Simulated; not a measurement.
**Simulated STM of 2H-TaSTe, 3 layers, AA**

Aim: Tersoff-Hamann images and vacuum spectra of 2H-TaSTe, 3 layers, AA.

Program: an electronic-structure code. Level of theory: plane-wave DFT, LDA, built-in PAW, in the first sound run; inputs show where later runs differ. Results are calculated unless marked as measured.

This is a report of a sequence of runs, with most program output left out.

## Step 1: Starting point

The cell holds 9 atoms: 3 Te, 3 Ta and 3 S. Cell: a = 3.657 Å, b = 3.657 Å, c = 64.845 Å, α = 90.0°, β = 90.0°, γ = 120.0°. Vacuum lies along c.

## Step 2: Relaxing the slab

The starting cell is a guess, so the in-plane lattice and the atoms are relaxed first, with the slab cut off from its images along the normal.

File input.yaml:

```yaml
crystal:
  lattice:
    - [3.65726, 0.0, 0.0]
    - [-1.82863, 3.1672800682, 0.0]
    - [0.0, 0.0, 64.8452421226]
  atoms:
    - { symbol: Te, position: [0.3333333333, 0.6666666667, 0.3693408987] }
    - { symbol: Ta, position: [0.0, 0.0, 0.4006670222], spin: 1.0 }
    - { symbol: S, position: [0.3333333333, 0.6666666667, 0.4240621693] }
    - { symbol: Te, position: [0.3333333333, 0.6666666667, 0.4726393647] }
    - { symbol: Ta, position: [0.0, 0.0, 0.5039654883], spin: 1.0 }
    - { symbol: S, position: [0.3333333333, 0.6666666667, 0.5273606353] }
    - { symbol: Te, position: [0.3333333333, 0.6666666667, 0.5759378307] }
    - { symbol: Ta, position: [0.0, 0.0, 0.6072639543], spin: 1.0 }
    - { symbol: S, position: [0.3333333333, 0.6666666667, 0.6306591013] }
  periodic: [true, true, false]
magnetization:
  spin_polarized: true
kpoints:
  mp_grid: { grid: [9, 9, 1] }
hamiltonian:
  xc: lda
scf:
  occupations: { method: fermi_dirac, width: 0.05 }
  convergence: { dr2_threshold: 1.0e-09 }
relax:
  f_tol: 0.015
  max_steps: 90
  cell: {}
output:
  write_potential: true
  write_density: true
  volumetric_format: npy
```

Started as:

```
$ dft run input.yaml --threads 4 --pin off --max-ram 12288MiB --backend cpu --events-out ev --progress --plain --runs-dir out
```

Wall time 7.3 min (4 threads of Arm Neoverse V1, shared host); peak memory 1.8 GiB; 28 min of CPU time.

The steps of the relaxation:

```
step  energy less that of the first step (eV)  largest force component (eV/Å)  volume (Å³)
   1                                   0.0000                          2.4486       751.14
   2                                  -1.8192                          0.9859       710.95
   3                                  -2.1533                          0.2336       653.89
   4                                  -2.1942                          0.1095       668.37
   5                                  -2.1974                          0.0070       667.22
   6                                  -2.1976                          0.0073       666.82
  7*                                  -2.1938                          0.0072       666.82
```

Relaxation steps marked * repeat the geometry before them on a plane-wave basis chosen anew for their cell, so energy and pressure can jump there.

Forces are held to the 6 operations that the run works with; a distortion that breaks them can't arise in this run.

| cell as run | before | after | change |
| --- | --- | --- | --- |
| a (Å) | 3.657 | 3.446 | -5.8 % |
| b (Å) | 3.657 | 3.446 | -5.8 % |

The atoms that moved most (Å, along periodic axes as changes of fractional coordinates times the final cell, across vacuum about the mean position):

| atom | dx | dy | dz | length |
| --- | --- | --- | --- | --- |
| S3 | 0.000 | 0.000 | -0.382 | 0.382 |
| Te7 | 0.000 | 0.000 | 0.375 | 0.375 |
| Ta8 | 0.000 | 0.000 | 0.278 | 0.278 |
| Ta2 | 0.000 | 0.000 | -0.265 | 0.265 |
| Te1 | 0.000 | 0.000 | -0.165 | 0.165 |
| S9 | 0.000 | 0.000 | 0.161 | 0.161 |
| S6 | 0.000 | 0.000 | -0.110 | 0.110 |
| Te4 | 0.000 | 0.000 | 0.103 | 0.103 |

Numbers from this step:

* energy at zero smearing: -52144.0501 eV

The lattice constant a goes from 3.657 to 3.446 Å.

## Step 3: Images and spectra

This step: plane-wave DFT, LDA, built-in PAW; Tersoff-Hamann images.

In the Tersoff-Hamann model the current follows the density of the states between the Fermi level and the bias, at the tip's place. That density is a faint tail, so the mesh is dense, empty bands are added and converged tightly, and narrow windows give the spectrum.

The cell differs from the one that the last finished run ended in (c 64.845 → 34.271 Å).

File input.yaml:

```yaml
crystal:
  lattice:
    - [3.4458859055, 0.0, 0.0]
    - [-1.7229429528, 2.9842247327, 0.0]
    - [0.0, 0.0, 34.27128894]
  atoms:
    - { symbol: Te, position: [0.3333333333, 0.6666666667, 0.2480210188] }
    - { symbol: Ta, position: [0.0, 0.0, 0.3043978315] }
    - { symbol: S, position: [0.3333333333, 0.6666666667, 0.3452433693] }
    - { symbol: Te, position: [0.3333333333, 0.6666666667, 0.4513132085] }
    - { symbol: Ta, position: [0.0, 0.0, 0.5077256596] }
    - { symbol: S, position: [0.3333333333, 0.6666666667, 0.5486182147] }
    - { symbol: Te, position: [0.3333333333, 0.6666666667, 0.6547010337] }
    - { symbol: Ta, position: [0.0, 0.0, 0.7111360718] }
    - { symbol: S, position: [0.3333333333, 0.6666666667, 0.7519789812] }
kpoints:
  mp_grid: { grid: [18, 18, 1] }
hamiltonian:
  xc: lda
scf:
  occupations: { method: fermi_dirac, width: 0.05 }
  convergence: { dr2_threshold: 1.0e-09 }
  n_extra_bands: 16
efield:
  axis: 3
  dipole_correction: true
  ramp_position: 0.97
  ramp_width: 0.06
output:
  band_densities:
    - { e_range: [-0.8, 0] }
    - { e_range: [-2.0, 0] }
    - { e_range: [-3.0, 0] }
    - { e_range: [0, 0.8] }
    - { e_range: [0, 2.0] }
    - { e_range: [0, 3.0] }
    - { e_range: [-3.0, -2.8] }
    - { e_range: [-2.8, -2.6] }
    - { e_range: [-2.6, -2.4] }
    - { e_range: [-2.4, -2.2] }
    - { e_range: [-2.2, -2.0] }
    - { e_range: [-2.0, -1.8] }
    - { e_range: [-1.8, -1.6] }
    - { e_range: [-1.6, -1.4] }
    - { e_range: [-1.4, -1.2] }
    - { e_range: [-1.2, -1.0] }
    - { e_range: [-1.0, -0.8] }
    - { e_range: [-0.8, -0.6] }
    - { e_range: [-0.6, -0.4] }
    - { e_range: [-0.4, -0.2] }
    - { e_range: [-0.2, 0.0] }
    - { e_range: [0.0, 0.2] }
    - { e_range: [0.2, 0.4] }
    - { e_range: [0.4, 0.6] }
    - { e_range: [0.6, 0.8] }
    - { e_range: [0.8, 1.0] }
    - { e_range: [1.0, 1.2] }
    - { e_range: [1.2, 1.4] }
    - { e_range: [1.4, 1.6] }
    - { e_range: [1.6, 1.8] }
    - { e_range: [1.8, 2.0] }
    - { e_range: [2.0, 2.2] }
    - { e_range: [2.2, 2.4] }
    - { e_range: [2.4, 2.6] }
    - { e_range: [2.6, 2.8] }
    - { e_range: [2.8, 3.0] }
  band_residual_tolerance: 0.0001
  dos: { projected: true, e_range: [-5, 4] }
  write_potential: true
  write_density: true
  volumetric_format: npy
```

The job ended after 48 s (4 threads; peak memory 1.4 GiB; 3.1 min of CPU time).

This step gave:

```yaml
energy_at_zero_smearing: -52144.0598 eV
work_function_upper_face: 5.608 eV
work_function_lower_face: 5.101 eV
dipole_along_the_normal: -0.02884 e·Å
decay_constant_at_minus_0p8_v: 1.469 Å⁻¹
decay_constant_at_minus_2_v: 1.513 Å⁻¹
decay_constant_at_minus_3_v: 1.507 Å⁻¹
decay_constant_at_plus_0p8_v: 1.169 Å⁻¹
decay_constant_at_plus_2_v: 1.140 Å⁻¹
decay_constant_at_plus_3_v: 1.086 Å⁻¹
step_between_the_vacuum_levels: 0.5076 eV
```

Tip height over the top atom over a1 and a2. Constant current at the density 2.165e-04 e/Å^3, sample bias +0.8 V.

Ten even steps from '_' (2.07 Å) to '@' (2.74 Å):
```
____..::====++**################**++====::..____
....::==++++**####%%%%%%%%%%####**++++==::....__
::::==++****##%%%%%%%%%%%%%%%%##****++==::::....
--==++****##%%%%@@@@@@@@@@%%%%##****++==--::..::
--==++**##%%%%@@@@@@@@@@@@%%%%##**++==----::::--
==++**##%%%%@@@@@@@@@@@@@@%%%%##**++==----::----
++**##%%%%@@@@@@@@@@@@@@@@%%%%##**++==--------==
**####%%@@@@@@@@@@@@@@@@@@%%####**++==------==++
**##%%%%@@@@@@@@@@@@@@@@%%%%##**++====----====++
**##%%%%@@@@@@@@@@@@@@%%%%##****++====--====++**
####%%%%@@@@@@@@@@@@%%%%####**++====----====++**
####%%%%@@@@@@@@@@%%%%####**++++==------==++++**
####%%%%%%%%%%%%%%%%####**++++==--------==++++**
**####%%%%%%%%%%####****++++==----------==++++**
**################****++++==------------==++++**
******************++++====--------------====++++
++++++****++++++++======----------------======++
====++++++============------------------========
--========--------------------------------------
--::::::------------==================----------
::....::::::::----======++++++++======----::::::
..__......::----====++++++++++++++====----::....
______..::----==++++************++++==----::..__
____..::----==++******######******++==----::..__
```
Columns: a1 from 0 to 0.958; rows upwards: a2 from 0 to 0.958.

Tip height over the top atom over a1 and a2. Constant current at the density 1.243e-06 e/Å^3, sample bias -0.8 V.

Ten even steps from '_' (3.67 Å) to '@' (4.14 Å):
```
____..::==++****##%%%%%%%%%%%%##****++==::..____
....::--++****##%%%%%%%%%%%%%%##****++--::....__
::::--++****##%%%%@@@@@@@@%%%%##****++--::::....
--==++****##%%%%@@@@@@@@@@%%%%##****++==--::::::
==++****##%%%%@@@@@@@@@@@@%%%%##****++==--------
++****##%%%%@@@@@@@@@@@@@@%%%%##****++==========
****##%%%%@@@@@@@@@@@@@@@@%%%%##****++++====++++
**##%%%%@@@@@@@@@@@@@@@@@@%%%%##****++++++++++**
##%%%%@@@@@@@@@@@@@@@@@@@@%%%%####************##
##%%%%@@@@@@@@@@@@@@@@@@%%%%######**********####
%%%%%%@@@@@@@@@@@@@@@@%%%%%%######********######
%%%%%%@@@@@@@@@@@@@@%%%%%%######################
%%%%%%%%%%%%%%%%%%%%%%%%########################
##%%%%%%%%%%%%%%%%%%############################
################################################
******************##############################
************************################********
++++++++++++++++++******##############******++++
====----======++++******############******++++==
--::::::----====++******##########******++====--
::....::::--====++****############****++====--::
..__....::--==++++**##############**++++==--::..
______..::--==++**################**++==--::..__
____..::--==++****####%%%%%%####****++==--::..__
```
Columns: a1 from 0 to 0.958; rows upwards: a2 from 0 to 0.958.

Tip height over the top atom over a1 and a2. Constant current at the density 3.282e-04 e/Å^3, sample bias -2 V.

Ten even steps from '_' (1.93 Å) to '@' (2.79 Å):
```
____..--==++****######%%%%######****++==--..____
....--==++**####%%%%%%%%%%%%%%####**++==--....__
::--==++**####%%%%%%%%%%%%%%%%####**++==--::....
--==++**####%%%%@@@@@@@@@@%%%%####**++==--::..::
==++**####%%%%@@@@@@@@@@@@%%%%####**++==--::::--
++**####%%%%@@@@@@@@@@@@@@%%%%####**++==--::--==
++**##%%%%@@@@@@@@@@@@@@@@%%%%##**++==--------==
**##%%%%@@@@@@@@@@@@@@@@@@%%%%##**++==------==++
**##%%%%@@@@@@@@@@@@@@@@%%%%##****++==----==++**
####%%%%@@@@@@@@@@@@@@%%%%####**++====--====++**
##%%%%%%@@@@@@@@@@@@%%%%%%##**++++==----==++++**
##%%%%%%@@@@@@@@@@%%%%%%##****++==------==++****
####%%%%%%%%%%%%%%%%####****++==--------==++****
####%%%%%%%%%%%%%%####****++==----------==++****
**################****++++==------------==++++**
****##########******++++==--------------==++++**
++************++++++====----------------====++++
++++++++++++++========------------------========
==============--------------------------------==
--------------------==================----------
::....::::::::----====++++++++++++====----::::::
..__......::----==++++++******++++++==----::....
______..::--====++****************++====--::..__
____..::--==++++****##########****++++==--::..__
```
Columns: a1 from 0 to 0.958; rows upwards: a2 from 0 to 0.958.

Tip height over the top atom over a1 and a2. Constant current at the density 3.360e-06 e/Å^3, sample bias -2 V.

Values in Å, 12 rows by 16 columns, each cell a mean:
```
3.78 3.82 3.89 3.94 4.00 4.04 4.07 4.08 4.08 4.06 4.03 3.99 3.92 3.87 3.80 3.77
3.85 3.90 3.97 4.02 4.07 4.10 4.12 4.12 4.10 4.08 4.04 3.99 3.92 3.87 3.82 3.81
3.93 3.98 4.04 4.08 4.12 4.14 4.14 4.14 4.12 4.09 4.04 3.99 3.92 3.88 3.86 3.88
4.00 4.04 4.09 4.12 4.15 4.16 4.15 4.14 4.11 4.08 4.02 3.98 3.93 3.91 3.91 3.94
4.04 4.08 4.11 4.14 4.15 4.15 4.14 4.12 4.09 4.05 4.00 3.97 3.94 3.93 3.96 3.99
4.05 4.08 4.11 4.13 4.13 4.13 4.11 4.09 4.05 4.02 3.98 3.96 3.94 3.95 3.98 4.01
4.05 4.07 4.08 4.09 4.09 4.08 4.06 4.04 4.01 3.98 3.96 3.95 3.95 3.96 3.99 4.02
4.01 4.02 4.03 4.03 4.03 4.02 4.00 3.99 3.97 3.95 3.94 3.94 3.95 3.96 3.98 3.99
3.95 3.96 3.96 3.96 3.95 3.95 3.95 3.95 3.95 3.95 3.95 3.94 3.95 3.95 3.95 3.95
3.88 3.87 3.87 3.88 3.90 3.91 3.93 3.94 3.96 3.96 3.96 3.95 3.94 3.92 3.90 3.89
3.80 3.79 3.81 3.84 3.89 3.92 3.96 3.98 3.99 3.99 3.98 3.96 3.93 3.90 3.85 3.82
3.75 3.77 3.82 3.87 3.93 3.97 4.01 4.03 4.04 4.03 4.01 3.98 3.93 3.88 3.81 3.77
```
Columns: a1 from 0 to 0.958; rows upwards: a2 from 0 to 0.958.

Density over a1 and a2. Constant height 4 Å over the top atom, sample bias +3 V.

Ten even steps from '_' (2.00 × 1e-5 e/Å³) to '@' (2.60 × 1e-5 e/Å³):
```
______....::--====++++****++++====--::....______
____....::--==++++**********++++==--::....______
__....::--==++**############**++==--::....______
....::--==++**##%%%%%%%%%%##**++==--::....______
..::--==++**##%%%%@@@@%%%%##**++==--::..........
::--==++**##%%@@@@@@@@@@%%##**++==--::..........
--==++**##%%@@@@@@@@@@@@%%##**++==--::::....::::
--==++##%%%%@@@@@@@@@@%%%%##++==----::::..::::--
==++**##%%@@@@@@@@@@@@%%##**++==--::::::::::::--
==++**##%%@@@@@@@@@@%%##**++====--::::::::::--==
++****##%%%%@@@@%%%%##****++==--::::::::::::--==
++****##%%%%%%%%%%##****++==----::::::::::----==
++++**############**++++==----::::::::::::----==
==++++**********++++====----::::::..::::::----==
====++++++++++++======----::::........::::----==
--==============------::::::::......::::::::----
------------------::::::::::........::::::::::--
::::::::::::::::::::::::::::::..::::::::::::::::
..............::::::::::::::::::::::::::::::::..
..................::::::::::::::::::::::........
__________......::::::::--------::::::::......__
__________....::::::--------------::::::....____
__________....::----============----::....______
________....::----====++++++====----::....______
```
Columns: a1 from 0 to 0.958; rows upwards: a2 from 0 to 0.958.

Table of local density of states 4 A over the top atom by energy, zero at the Fermi level; values in e/(Å³ eV):

| energy (eV) | mean over the cell | over S (atom 9) | over Ta (atom 8) |
| --- | --- | --- | --- |
| -2.90 | 6.5e-7 | 9.0e-7 | 6.1e-7 |
| -2.70 | 7.0e-7 | 8.4e-7 | 6.5e-7 |
| -2.50 | 1.3e-6 | 1.6e-6 | 1.2e-6 |
| -2.30 | 7.0e-7 | 1.0e-6 | 5.7e-7 |
| -2.10 | 2.7e-6 | 3.2e-6 | 2.4e-6 |
| -1.90 | 1.5e-6 | 2.7e-6 | 7.5e-7 |
| -1.70 | 3.1e-6 | 4.8e-6 | 2.1e-6 |
| -1.50 | 2.4e-6 | 4.6e-6 | 1.1e-6 |
| -1.30 | 1.7e-6 | 3.0e-6 | 8.9e-7 |
| -1.10 | 1.8e-6 | 3.2e-6 | 8.9e-7 |
| -0.90 | 1.9e-7 | 2.4e-7 | 1.3e-7 |
| -0.70 | 1.2e-8 | 9.1e-9 | 1.1e-8 |
| -0.50 | 1.1e-6 | 1.7e-6 | 3.7e-7 |
| -0.30 | 1.5e-6 | 2.3e-6 | 5.6e-7 |
| -0.10 | 3.7e-6 | 5.6e-6 | 1.7e-6 |
| 0.10 | 3.4e-6 | 4.9e-6 | 2.2e-6 |
| 0.30 | 4.2e-6 | 5.4e-6 | 3.4e-6 |
| 0.50 | 7.9e-6 | 9.4e-6 | 7.0e-6 |
| 0.70 | 1.8e-5 | 2.0e-5 | 1.7e-5 |
| 0.90 | 1.1e-5 | 1.3e-5 | 1.1e-5 |
| 1.10 | 3.2e-6 | 3.6e-6 | 3.0e-6 |
| 1.30 | 3.0e-7 | 3.2e-7 | 2.8e-7 |
| 1.50 | 0 | 0 | 0 |
| 1.70 | 0 | 0 | 0 |
| 1.90 | 6.7e-6 | 7.9e-6 | 6.0e-6 |
| 2.10 | 2.0e-5 | 2.4e-5 | 1.7e-5 |
| 2.30 | 1.6e-5 | 2.0e-5 | 1.5e-5 |
| 2.50 | 1.0e-5 | 1.2e-5 | 9.8e-6 |
| 2.70 | 2.9e-6 | 3.2e-6 | 2.6e-6 |
| 2.90 | 7.2e-6 | 7.6e-6 | 6.4e-6 |

States from 0 to 2 eV. Planar mean of the window's density against height over the top atom:

```csv
height over the top atom (Å),planar mean of the window's density (e/Å³)
1.50,0.00284
1.75,0.00165
2.00,9.6e-4
2.25,5.6e-4
2.50,3.2e-4
2.75,1.9e-4
3.00,1.1e-4
3.25,6.1e-5
3.50,3.4e-5
3.75,2.0e-5
4.00,1.1e-5
4.25,6.2e-6
4.50,3.5e-6
4.75,2.0e-6
5.00,1.1e-6
5.25,6.3e-7
5.50,3.5e-7
5.75,2.0e-7
6.00,1.1e-7
6.25,6.4e-8
6.50,3.6e-8
6.75,2.1e-8
```

(Part 1 of 2 ends here.)

[Logs are printed without paths, hosts, clocks, repeated set-up lines and the standing remarks that a program may print on its own settings, such as how far it seeks lower states.]

[Hosts, paths, dates, database ids (printed as entryN), source tags and the programs' standing remarks are cut or masked in the printed files.]
